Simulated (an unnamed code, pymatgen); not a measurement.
# Powder indexing, worked

Radiation: X-rays of λ = 1.2398 Å. One phase. It contains Ru, S and Mg.

The pattern is calculated, not measured: kinematic powder X-ray diffraction, neutral independent atoms without anomalous dispersion, Lorentz-polarisation factor of an unpolarised beam without monochromator (pymatgen; no thermal factor). Listed are lines of intensity 0.1 or more between 10° and 90°.

```
2θ (°)      I
15.248   16.0
21.629  100.0
26.570   68.0
30.775   71.1
34.515    9.5
37.929   41.0
44.080   48.5
46.909    5.0
49.612   17.9
52.211   28.0
54.722   16.0
57.157    2.1
59.527   19.9
64.105    7.0
66.326    2.6
68.511    9.7
70.663    9.6
72.788   18.3
74.888    1.8
76.968    4.7
81.078   13.2
83.114    0.9
85.142   11.2
87.164    6.7
```

**Task.** Index the lines, give the cell and say what the absences tell of the space group.

Take 1/d² = (2 sin θ/λ)² for each line. The values are whole multiples N of one number, 0.045806 Å⁻², so the metric is cubic with N = h² + k² + l².

```
2θ (°)  1/d² (Å⁻²)   N       hkl  a = d√N (Å)
15.248     0.04580   1       100       4.6724
21.629     0.09161   2       110       4.6723
26.570     0.13742   3       111       4.6724
30.775     0.18322   4       200       4.6724
34.515     0.22903   5       210       4.6724
37.929     0.27484   6       211       4.6724
44.080     0.36644   8       220       4.6724
46.909     0.41226   9  221, 300       4.6724
49.612     0.45806  10       310       4.6724
52.211     0.50386  11       311       4.6724
54.722     0.54968  12       222       4.6724
57.157     0.59548  13       320       4.6724
59.527     0.64129  14       321       4.6724
64.105     0.73291  16       400       4.6724
66.326     0.77870  17  322, 410       4.6724
68.511     0.82451  18  411, 330       4.6724
70.663     0.87031  19       331       4.6724
72.788     0.91613  20       420       4.6724
74.888     0.96193  21       421       4.6724
76.968     1.00775  22       332       4.6724
81.078     1.09935  24       422       4.6724
83.114     1.14515  25  430, 500       4.6724
85.142     1.19096  26  431, 510       4.6724
87.164     1.23677  27  511, 333       4.6724
```

Cell: a = 4.6724 Å; volume 102.0 Å³.

In the true structure no condition holds for general hkl: the lattice is primitive. The space group sets no further condition on zones or rows. Absences alone leave P23, Pm-3, P432, P-43m and Pm-3m; intensities must choose among them.

The lines alone don't give the cell's content. In the model, 1 formula unit of Mg3RuS fills the cell, 20.4 Å³ a site, density 3.35 g/cm³.

Structure used (Mg3RuS, Pm-3m (no. 221)):

```
site  atom    x    y    z
  1a    Ru    0    0    0
  1b     S  1/2  1/2  1/2
  3c    Mg  1/2  1/2    0
```

A made-up structure: cell and coordinates come from a PBE relaxation of a made-up starting structure.

Run times and hardware (Mg3RuS), all on 4 threads of Arm Neoverse V2, shared host:

| program | run | level | atoms | k-mesh | cutoff | wall time |
| --- | --- | --- | --- | --- | --- | --- |
| pymatgen | X-ray powder pattern | – | – | – | – | 1.1 s |
| unnamed code | cell relaxation | PBE | 5 | 6×6×6 | 420 eV | 5 s |

[Logs are printed without paths, hosts, clocks, repeated set-up lines and the standing remarks that a program may print on its own settings, such as how far it seeks lower states.]

[A formula made up here can match a known compound.]
